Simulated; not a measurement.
Computed results, one entry a study.

**Simulated STM of Pt(111)-(2x1)-Pb surface alloy**

The cell holds 8 atoms: 7 Pt and 1 Pb. Its edges and angles: a = 5.544 Å, b = 2.772 Å, c = 24.250 Å, α = 90.0°, β = 90.0°, γ = 60.0°. Vacuum lies along c.

```xyz
8
Lattice="5.5437 0.0000 0.0000 1.3859 2.4005 0.0000 0.0000 0.0000 24.2496" Properties=species:S:1:pos:R:3
Pt    0.0000    0.0000    8.5000
Pt    2.7719    0.0000    8.5000
Pt    1.3859    0.8002   10.7632
Pt    4.1578    0.8002   10.7632
Pt    2.7860    1.5919   13.1283
Pt    5.5238    1.6144   12.9957
Pt   -0.1416    0.0876   15.2209
Pb    2.6350    0.0827   16.0846
```

```yaml
method: plane-wave DFT, PBE-D3(BJ), built-in PAW; Tersoff-Hamann images (and 1 further level or step)
program: unnamed code
settings_of_one_run: cutoff 420 eV, 12×24×1 k-mesh, Fermi-Dirac occupations, smearing width 0.05 eV, surface Pt(111)-(2x1)-Pb surface alloy, biases (-0.05, -0.4, -1.2, 0.05, 0.4, 1.2) V, heights (3, 4.5) Å, PAW set soft 2
cost: 4 runs, 16 min in all on 4 threads of Arm Neoverse V1, shared host (the runs of this entry)
notes: The program’s warnings: xc potential rough in thin density. Windows of 0.1 eV or less hold few states of the mesh, so their images are sensitive to sampling. The in-plane cell was held at the value typed in, not relaxed. Spin-orbit coupling is left out, which matters for the bands of elements this heavy.
work_function: 3.65 eV
filled_states_sample_bias_minus_0p05_v_setpoint_the_mean_density_at_3_a: corrugation 1.2 Å, highest over Pb
filled_states_sample_bias_minus_0p05_v_setpoint_the_mean_density_at_4p5_a: corrugation 0.87 Å, highest over Pb
filled_states_sample_bias_minus_0p4_v_setpoint_the_mean_density_at_3_a: corrugation 1.1 Å, highest over Pb
filled_states_sample_bias_minus_0p4_v_setpoint_the_mean_density_at_4p5_a: corrugation 0.69 Å, highest over Pb
filled_states_sample_bias_minus_1p2_v_setpoint_the_mean_density_at_3_a: corrugation 0.87 Å, highest over Pb
filled_states_sample_bias_minus_1p2_v_setpoint_the_mean_density_at_4p5_a: corrugation 0.58 Å, highest over Pb
empty_states_sample_bias_plus_0p05_v_setpoint_the_mean_density_at_3_a: corrugation 1.5 Å, highest over Pb
empty_states_sample_bias_plus_0p05_v_setpoint_the_mean_density_at_4p5_a: corrugation 0.91 Å, highest over Pb
empty_states_sample_bias_plus_0p4_v_setpoint_the_mean_density_at_3_a: corrugation 1.0 Å, highest over Pb
empty_states_sample_bias_plus_0p4_v_setpoint_the_mean_density_at_4p5_a: corrugation 0.64 Å, highest over Pb
empty_states_sample_bias_plus_1p2_v_setpoint_the_mean_density_at_3_a: corrugation 0.95 Å, highest over Pb
empty_states_sample_bias_plus_1p2_v_setpoint_the_mean_density_at_4p5_a: corrugation 0.50 Å, highest over Pb
```

The bright spots lie over Pb in the filled states and over Pb in the empty states, with corrugations from 0.50 to 1.5 Å. Between 3 and 5 Å the density falls as exp(−2κz) with κ from 0.97 to 1.16 Å⁻¹, so the current drops by a factor of 7.0 to 10 per ångström.

[Logs are printed without paths, hosts, clocks, repeated set-up lines and the standing remarks that a program may print on its own settings, such as how far it seeks lower states.]

[Hosts, paths, dates, database ids (printed as entryN), source tags and the programs' standing remarks are cut or masked in the printed files.]
